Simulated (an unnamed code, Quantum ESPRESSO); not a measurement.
# Tuning the work function of Au(111), part 6 of 9

Aim: how a monolayer of each of several elements shifts the work function of Au(111).

Quantum ESPRESSO 7.5; plane-wave DFT, PBE, GBRV ultrasoft pseudopotentials; geometry by the unnamed code with PAW datasets.

So far. Step 7 (Projected density of states, Cl overlayer): The atomic orbitals miss 0.1 % of the occupied states; for empty states the projections can miss much more. Step 8 (Relaxation with the unnamed code, Br overlayer): The relaxation lowers the energy by 229 meV an atom. Held were the atoms numbered 1, 2 and 3; the forces quoted are those on the free ones.

## (9) SCF with pw.x, Br overlayer

Level of this step: plane-wave DFT, PBE, GBRV ultrasoft pseudopotentials (Quantum ESPRESSO 7.5).

Br.esm.in

```
&control
  prefix = 'Br.esm'
  outdir = './out'
  pseudo_dir = './pseudo'
  calculation = 'scf'
  tprnfor = .true.
/
&system
  ibrav = 0
  nat = 6
  ntyp = 2
  ecutwfc = 40
  ecutrho = 200
  occupations = 'smearing'
  smearing = 'mv'
  degauss = 0.02
  assume_isolated = 'esm'
  esm_bc = 'bc1'
/
&electrons
  conv_thr = 1e-07
  mixing_beta = 0.4
  electron_maxstep = 120
  mixing_mode = 'local-TF'
/
ATOMIC_SPECIES
  Au  196.9666  au_pbe_v1.uspp.F.UPF
  Br  79.9040  br_pbe_v1.4.uspp.F.UPF
CELL_PARAMETERS angstrom
  2.88499566719813 0.00000000000000 0.00000000000000
  1.44249783359907 2.49847953760162 0.00000000000000
  0.00000000000000 0.00000000000000 28.42235639320000
ATOMIC_POSITIONS crystal
  Au  0.666666666667 0.666666666667 -0.235844188358
  Au  0.000000000000 0.000000000000 -0.152966151558
  Au  0.333333333333 0.333333333333 -0.070088114758
  Au  0.666666666667 0.666666666667 0.016314596728
  Au  0.000000000000 -0.000000000000 0.104413245162
  Br  0.333333333333 0.333333333333 0.235844188358
K_POINTS automatic
  12 12 1 0 0 0
```

Launch:

```sh
$ OMP_NUM_THREADS=1 mpirun -n 4 pw.x -nk 4 -in Br.esm.in > Br.esm.out
```

Log:

```text
[banner, memory and clock lines left out]
Program PWSCF v.7.5 starts

          URL

     Message from routine setup:
     using ibrav=0 with symmetry is DISCOURAGED, use correct ibrav instead

     G-vector sticks info

     bravais-lattice index     =            0
     lattice parameter (alat)  =       5.4519  a.u.
     unit-cell volume          =    1382.5398 (a.u.)^3
     number of atoms/cell      =            6
     number of atomic types    =            2
     number of electrons       =        62.00
     number of Kohn-Sham states=           37
     kinetic-energy cutoff     =      40.0000  Ry
     charge density cutoff     =     200.0000  Ry
     scf convergence threshold =      1.0E-07
     mixing beta               =       0.4000
     number of iterations used =            8  local-TF  mixing
     Exchange-correlation=  SLA  PW   PBX  PBC
                           (   1   4   3   4   0   0   0)

     Effective Screening Medium Method
     Boundary Conditions: Vacuum-Slab-Vacuum
     total charge in unit cell        =   0.0000
     grid points for fit at edges     =        4

     celldm(1)=   5.451852  celldm(2)=   0.000000  celldm(3)=   0.000000
     celldm(4)=   0.000000  celldm(5)=   0.000000  celldm(6)=   0.000000

     crystal axes: (cart. coord. in units of alat)
               a(1) = (   1.000000   0.000000   0.000000 )
               a(2) = (   0.500000   0.866025   0.000000 )
               a(3) = (   0.000000   0.000000   9.851785 )

     reciprocal axes: (cart. coord. in units 2 pi/alat)
               b(1) = (  1.000000 -0.577350  0.000000 )
               b(2) = (  0.000000  1.154701  0.000000 )
               b(3) = (  0.000000  0.000000  0.101504 )

     PseudoPot. # 1 for Au read from file:
     ./pseudo/au_pbe_v1.uspp.F.UPF
     Pseudo is Ultrasoft + core correction, Zval = 11.0
     Generated by new atomic code, or converted to UPF format
     Using radial grid of  985 points,  7 beta functions with:
                l(1) =   0
                l(2) =   0
                l(3) =   1
                l(4) =   1
                l(5) =   2
                l(6) =   2
                l(7) =   3
     Q(r) pseudized with  6 coefficients,  rinner =    1.900   1.900   1.900
                                                       1.900   1.900   1.900
                                                       1.900

     PseudoPot. # 2 for Br read from file:
     ./pseudo/br_pbe_v1.4.uspp.F.UPF
     Pseudo is Ultrasoft + core correction, Zval =  7.0
     Generated by new atomic code, or converted to UPF format
     Using radial grid of  879 points,  6 beta functions with:
                l(1) =   0
                l(2) =   0
                l(3) =   1
                l(4) =   1
                l(5) =   2
                l(6) =   2
     Q(r) pseudized with  8 coefficients,  rinner =    1.100   1.100   1.100
                                                       1.100   1.100

     atomic species   valence    mass     pseudopotential
     Au               11.00   196.96660     Au( 1.00)
     Br                7.00    79.90400     Br( 1.00)

      6 Sym. Ops. (no inversion) found

   Cartesian axes

     site n.     atom                  positions (alat units)
         1        Au     tau(   1) = (   1.0000000   0.5773503  -2.3234862  )
         2        Au     tau(   2) = (   0.0000000   0.0000000  -1.5069896  )
         3        Au     tau(   3) = (   0.5000000   0.2886751  -0.6904930  )
         4        Au     tau(   4) = (   1.0000000   0.5773503   0.1607279  )
         5        Au     tau(   5) = (   0.0000000   0.0000000   1.0286568  )
         6        Br     tau(   6) = (   0.5000000   0.2886751   2.3234862  )

     number of k points=    19  Marzari-Vanderbilt smearing, width (Ry)=  0.0200
                       cart. coord. in units 2pi/alat
        k(    1) = (   0.0000000   0.0000000   0.0000000), wk =   0.0138889
        k(    2) = (   0.0000000   0.0962250   0.0000000), wk =   0.0833333
        k(    3) = (   0.0000000   0.1924501   0.0000000), wk =   0.0833333
        k(    4) = (   0.0000000   0.2886751   0.0000000), wk =   0.0833333
        k(    5) = (   0.0000000   0.3849002   0.0000000), wk =   0.0833333
        k(    6) = (   0.0000000   0.4811252   0.0000000), wk =   0.0833333
        k(    7) = (   0.0000000  -0.5773503   0.0000000), wk =   0.0416667
        k(    8) = (   0.0833333   0.1443376   0.0000000), wk =   0.0833333
        k(    9) = (   0.0833333   0.2405626   0.0000000), wk =   0.1666667
        k(   10) = (   0.0833333   0.3367877   0.0000000), wk =   0.1666667
        k(   11) = (   0.0833333   0.4330127   0.0000000), wk =   0.1666667
        k(   12) = (   0.0833333  -0.6254628   0.0000000), wk =   0.1666667
        k(   13) = (   0.1666667   0.2886751   0.0000000), wk =   0.0833333
        k(   14) = (   0.1666667   0.3849002   0.0000000), wk =   0.1666667
        k(   15) = (   0.1666667  -0.6735753   0.0000000), wk =   0.1666667
        k(   16) = (   0.1666667  -0.5773503   0.0000000), wk =   0.0833333
        k(   17) = (   0.2500000  -0.7216878   0.0000000), wk =   0.0833333
        k(   18) = (   0.2500000  -0.6254628   0.0000000), wk =   0.1666667
        k(   19) = (   0.3333333  -0.5773503   0.0000000), wk =   0.0277778

     Dense  grid:    66193 G-vectors     FFT dimensions: (  25,  25, 243)

     Smooth grid:    46885 G-vectors     FFT dimensions: (  24,  24, 225)

     Check: negative core charge=   -0.000005

     Initial potential from superposition of free atoms

     starting charge      61.9994, renormalised to      62.0000

     negative rho (up, down):  7.698E-05 0.000E+00
     Starting wfcs are   49 randomized atomic wfcs

     Self-consistent Calculation

     iteration #  1     ecut=    40.00 Ry     beta= 0.40
     Davidson diagonalization with overlap
     ethr =  1.00E-02,  avg # of iterations =  4.7

     negative rho (up, down):  7.928E-04 0.000E+00

     total energy              =    -621.61301427 Ry
     estimated scf accuracy    <       1.90240147 Ry

     iteration #  2     ecut=    40.00 Ry     beta= 0.40
     Davidson diagonalization with overlap
     ethr =  3.07E-03,  avg # of iterations =  1.1

     negative rho (up, down):  4.553E-03 0.000E+00

     total energy              =    -621.59625661 Ry
     estimated scf accuracy    <       0.76310902 Ry

     iteration #  3     ecut=    40.00 Ry     beta= 0.40
     Davidson diagonalization with overlap
     ethr =  1.23E-03,  avg # of iterations =  1.4

     negative rho (up, down):  4.532E-03 0.000E+00

[...]
-4.7110  -4.5495  -2.1865  -0.2006   0.5917

          k = 0.0000 0.3849 0.0000 (  5922 PWs)   bands (ev):

   -20.5432 -12.6728 -12.2227 -11.9496 -11.7212 -11.4955 -11.3209 -11.0144
   -10.4476 -10.2448 -10.0128  -9.9769  -9.7700  -9.7096  -9.6286  -9.1730
    -9.0490  -8.6457  -8.6228  -8.5399  -8.2705  -8.2166  -8.1269  -8.1093
    -7.9684  -7.8887  -7.8358  -7.7508  -7.6127  -7.4680  -7.0798  -5.5254
    -5.1928  -3.7030  -0.8990   0.7552   1.1060

          k = 0.0000 0.4811 0.0000 (  5864 PWs)   bands (ev):

   -19.9239 -12.5106 -12.2756 -11.9945 -11.9238 -11.6770 -11.4436 -11.3311
   -11.2132 -10.5464 -10.2573 -10.1653  -9.8850  -9.4669  -9.2430  -9.1552
    -8.5835  -8.4320  -8.1077  -7.9747  -7.7105  -7.6670  -7.6422  -7.5375
    -7.4320  -7.3378  -7.2488  -7.0930  -7.0398  -6.5322  -5.8693  -5.5116
    -4.3481  -2.5485  -1.8292  -1.1368  -0.2590

          k = 0.0000-0.5774 0.0000 (  5804 PWs)   bands (ev):

   -19.6552 -12.5069 -12.3372 -12.0424 -11.9864 -11.8633 -11.7397 -11.4817
   -11.2821 -10.5759 -10.3086 -10.2240  -9.9284  -9.3131  -9.2728  -9.0130
    -8.5883  -8.2398  -7.9565  -7.9455  -7.6387  -7.4720  -7.4391  -7.3687
    -7.2784  -7.0773  -7.0574  -6.8900  -5.7033  -5.6223  -4.7829  -4.4090
    -4.1694  -4.0353  -2.1571  -1.6284  -1.2843

          k = 0.0833 0.1443 0.0000 (  5981 PWs)   bands (ev):

   -21.8962 -14.3222 -13.4469 -12.5490 -12.1642 -11.9379 -10.6313 -10.4877
   -10.4120 -10.1233 -10.0745  -9.9496  -9.8144  -9.7453  -9.7123  -9.6537
    -9.5782  -9.4980  -9.3428  -9.2797  -9.0746  -8.9053  -8.8136  -8.5950
    -8.4308  -8.3685  -8.1444  -7.8136  -7.7768  -7.6042  -7.0558  -5.5422
    -5.4199  -4.1190  -3.9613  -1.0007  -0.3674

          k = 0.0833 0.2406 0.0000 (  5932 PWs)   bands (ev):

   -21.4364 -13.5869 -12.7784 -11.9675 -11.6521 -11.3871 -10.9337 -10.7005
   -10.6114 -10.4116 -10.2003 -10.0216  -9.8511  -9.8361  -9.6520  -9.5536
    -9.2929  -9.2022  -9.1181  -9.0101  -8.9477  -8.7839  -8.6395  -8.5119
    -8.3712  -8.2824  -8.1042  -7.8642  -7.6475  -7.5563  -7.2472  -6.4927
    -4.8257  -4.7868  -2.6727  -0.4725   0.2703

          k = 0.0833 0.3368 0.0000 (  5910 PWs)   bands (ev):

   -20.8126 -12.7857 -12.2036 -11.7705 -11.5404 -11.2701 -11.1191 -10.8562
   -10.5453 -10.3611 -10.2018  -9.9500  -9.8317  -9.6705  -9.5478  -9.3643
    -9.2478  -9.1009  -8.9954  -8.8829  -8.7372  -8.5213  -8.3378  -8.2149
    -8.0463  -7.9610  -7.8403  -7.7909  -7.6824  -7.5649  -7.1445  -5.7955
    -5.4898  -4.0224  -1.2732   0.3615   1.2327

          k = 0.0833 0.4330 0.0000 (  5883 PWs)   bands (ev):

   -20.1465 -12.4040 -12.0874 -11.8250 -11.7656 -11.4737 -11.2593 -11.0768
   -10.6733 -10.5415 -10.2466 -10.0946  -9.8712  -9.6939  -9.5629  -9.1596
    -9.0138  -8.6580  -8.5388  -8.4322  -8.1729  -8.1416  -8.0298  -7.8333
    -7.6641  -7.5949  -7.4550  -7.3652  -6.9954  -6.7468  -6.1060  -5.9835
    -4.7029  -2.9409  -0.6899  -0.0916   0.7715

          k = 0.0833-0.6255 0.0000 (  5845 PWs)   bands (ev):

   -19.6740 -12.3683 -12.1950 -11.9243 -11.8480 -11.6287 -11.5875 -11.3360
   -11.1995 -10.5787 -10.3116 -10.1906  -9.9000  -9.6063  -9.2304  -9.1184
    -8.7612  -8.3599  -8.1774  -7.9820  -7.8591  -7.7693  -7.6214  -7.5609
    -7.4654  -7.3391  -7.2058  -7.0686  -6.2426  -5.6553  -5.1579  -4.5248
    -3.5023  -2.9934  -2.0553  -1.4506  -1.0531

          k = 0.1667 0.2887 0.0000 (  5921 PWs)   bands (ev):

   -20.9073 -12.8046 -12.1564 -11.5267 -11.2407 -11.1629 -10.9417 -10.8735
   -10.6616 -10.5397 -10.3614 -10.1405 -10.0434  -9.9282  -9.7684  -9.5571
    -9.3376  -9.2117  -9.0072  -8.6923  -8.6069  -8.5571  -8.3651  -8.3149
    -7.9839  -7.9561  -7.9131  -7.7603  -7.6763  -7.6083  -7.1109  -5.9294
    -5.8433  -4.1028  -1.4002   0.2288   1.0918

          k = 0.1667 0.3849 0.0000 (  5913 PWs)   bands (ev):

   -20.2757 -12.1468 -11.8168 -11.5163 -11.4041 -11.1549 -10.9918 -10.7740
   -10.5764 -10.4253 -10.2696 -10.1204  -9.9328  -9.9095  -9.6927  -9.6121
    -9.4883  -9.3358  -9.0679  -8.8161  -8.7348  -8.4029  -8.1964  -8.0357
    -7.6587  -7.6011  -7.5063  -7.3869  -6.8888  -6.8718  -6.6363  -6.0124
    -4.7654  -3.0871  -0.1076   1.0056   1.2813

          k = 0.1667-0.6736 0.0000 (  5876 PWs)   bands (ev):

   -19.7108 -12.0057 -11.8739 -11.6009 -11.4353 -11.2697 -11.0743 -11.0002
   -10.8803 -10.5926 -10.3696 -10.2113  -9.9061  -9.7347  -9.6551  -9.3744
    -9.1184  -8.8331  -8.7095  -8.6220  -8.3250  -8.2184  -8.1712  -7.8612
    -7.5440  -7.4864  -7.4372  -7.2802  -7.0957  -5.6479  -5.2082  -4.4084
    -3.1853  -1.7281  -1.4811  -0.8796   0.0381

          k = 0.1667-0.5774 0.0000 (  5872 PWs)   bands (ev):

   -19.4711 -12.0066 -11.9369 -11.6664 -11.4472 -11.4309 -11.3058 -11.0813
   -10.9299 -10.6231 -10.4393 -10.1379  -9.8548  -9.8272  -9.4838  -9.1998
    -9.1440  -8.5736  -8.5590  -8.3810  -8.1597  -8.0414  -7.7895  -7.7585
    -7.6713  -7.6402  -7.5053  -7.3754  -6.9048  -4.0996  -3.8596  -3.4941
    -3.1037  -2.6868  -1.8848  -1.2086  -0.9775

          k = 0.2500-0.7217 0.0000 (  5889 PWs)   bands (ev):

   -19.7289 -11.7319 -11.6567 -11.3866 -11.1229 -11.0190 -10.9247 -10.7314
   -10.5425 -10.5126 -10.4180 -10.2971 -10.0107 -10.0043  -9.5688  -9.4999
    -9.4229  -9.3181  -9.1261  -8.8887  -8.6507  -8.4180  -8.3647  -8.2066
    -7.8899  -7.5253  -7.4365  -7.2938  -7.1070  -5.6399  -5.1824  -4.3692
    -3.1865  -1.7333  -0.1174  -0.0492   0.5985

          k = 0.2500-0.6255 0.0000 (  5886 PWs)   bands (ev):

   -19.3630 -11.6609 -11.5880 -11.2673 -11.1045 -11.0270 -10.8570 -10.8277
   -10.7564 -10.5486 -10.4050 -10.2478  -9.9035  -9.8623  -9.6001  -9.4791
    -9.1978  -9.1248  -8.9949  -8.9539  -8.8251  -8.5713  -8.4445  -8.0746
    -7.8001  -7.6764  -7.5727  -7.4466  -6.8074  -4.1720  -3.4866  -2.5530
    -2.3877  -1.6596  -1.4794  -0.7029  -0.1411

          k = 0.3333-0.5774 0.0000 (  5904 PWs)   bands (ev):

   -19.2289 -11.3972 -11.3883 -11.3664 -10.9158 -10.8746 -10.8127 -10.7161
   -10.5614 -10.3899 -10.1677 -10.1633 -10.1204 -10.0001  -9.8087  -9.4772
    -9.4682  -9.3099  -9.2755  -8.9754  -8.9131  -8.7254  -8.5976  -7.9032
    -7.8406  -7.7567  -7.6839  -7.6645  -6.6894  -2.7163  -2.7145  -2.6712
    -2.1264  -2.0547  -0.9280  -0.4954  -0.4298

     the Fermi energy is    -5.5981 ev

!    total energy              =    -621.70509945 Ry
     estimated scf accuracy    <       0.00000006 Ry
     smearing contrib. (-TS)   =      -0.00019823 Ry
     internal energy E=F+TS    =    -621.70490121 Ry

     The total energy is F=E-TS. E is the sum of the following terms:
     one-electron contribution =   17301.48745086 Ry
     hartree contribution      =   -8623.25240838 Ry
     xc contribution           =    -337.25372886 Ry
     ewald contribution        =   -8962.68621483 Ry

     convergence has been achieved in  49 iterations

     negative rho (up, down):  6.578E-05 0.000E+00

     Forces acting on atoms (cartesian axes, Ry/au):

     atom    1 type  1   force =     0.00000000    0.00000000   -0.01910218
     atom    2 type  1   force =     0.00000000    0.00000000    0.00540337
     atom    3 type  1   force =     0.00000000    0.00000000    0.01420575
     atom    4 type  1   force =    -0.00000000   -0.00000000    0.00093794
     atom    5 type  1   force =     0.00000000    0.00000000   -0.00069973
     atom    6 type  2   force =     0.00000000    0.00000000   -0.00009397

     Total force =     0.024439     Total SCF correction =     0.001783

     XML data file, charge density, pseudopotentials, collected wavefunctions

Note: The following floating-point exceptions are signalling: IEEE_DIVIDE_BY_ZERO IEEE_UNDERFLOW_FLAG IEEE_DENORMAL
Note: The following floating-point exceptions are signalling: IEEE_DIVIDE_BY_ZERO IEEE_UNDERFLOW_FLAG IEEE_DENORMAL
Note: The following floating-point exceptions are signalling: IEEE_DIVIDE_BY_ZERO IEEE_UNDERFLOW_FLAG IEEE_DENORMAL
Note: The following floating-point exceptions are signalling: IEEE_DIVIDE_BY_ZERO IEEE_UNDERFLOW_FLAG IEEE_DENORMAL
```

This step gave:

```
free energy                                                    : -8458.7288 eV
Fermi energy                                                   : -5.598 eV
vacuum line at the lower end of the cell, over the Fermi level : 5.249 eV
vacuum line at the upper end of the cell, over the Fermi level : 5.947 eV
```

The potential energy, planar mean oscillates, so the rows of the table below give means over windows of 1 Å about each position, cut where the curve ends. Its maxima inside the range that stand out by 2 % of the span (Å: eV): -6.7: -1.79, -5.5: 0.446, -4.3: -2.16, -3.2: 0.403, -2.0: -2.05, -0.8: 1.02, 0.5: -2.08, 1.8: 1.51, 2.9: -1.67, 5.0: 5.15, 6.7: 9.91. Its minima: -7.1: -2.47, -6.3: -2.61, -4.8: -3.01, -3.9: -2.94, -2.5: -2.90, -1.5: -2.86, 0.0: -2.84, 0.9: -2.84, 2.6: -2.43, 3.4: -2.34, 6.2: -4.16, 7.2: -4.46.

Electrostatic potential energy of an electron; zero at the Fermi level. Potential energy, planar mean against z; means over each step:

```csv
z (Å),"potential energy, planar mean (eV)"
-14,5.25
-13,5.25
-12,5.25
-11,5.25
-10,5.24
-9,5.10
-8,2.94
-7,-1.96
-6,-1.40
-5,-1.82
-4,-2.40
-3,-0.867
-2,-2.51
-1,-0.462
0,-2.07
1,-1.89
2,-0.0739
3,-2.05
4,1.46
5,4.88
6,0.263
7,2.63
8,4.05
9,5.87
10,5.94
11,5.95
12,5.95
13,5.95
14,5.95
```

The covered face stands at 5.95 eV against 5.33 eV when clean.

Inside the slab this potential holds the local part of the pseudopotentials, which can be repulsive at the nuclei; only its value in the vacuum has a meaning of its own.

[end of part 6 of 9]

[Logs are printed without paths, hosts, clocks, repeated set-up lines and the standing remarks that a program may print on its own settings, such as how far it seeks lower states.]

[Hosts, paths, dates, database ids (printed as entryN), source tags and the programs' standing remarks are cut or masked in the printed files.]

[Maps of the electrostatic potential energy from the unnamed code leave out the sawtooth potential of an applied field or a dipole correction, so their vacuum need not be flat; planar profiles and work functions include it.]
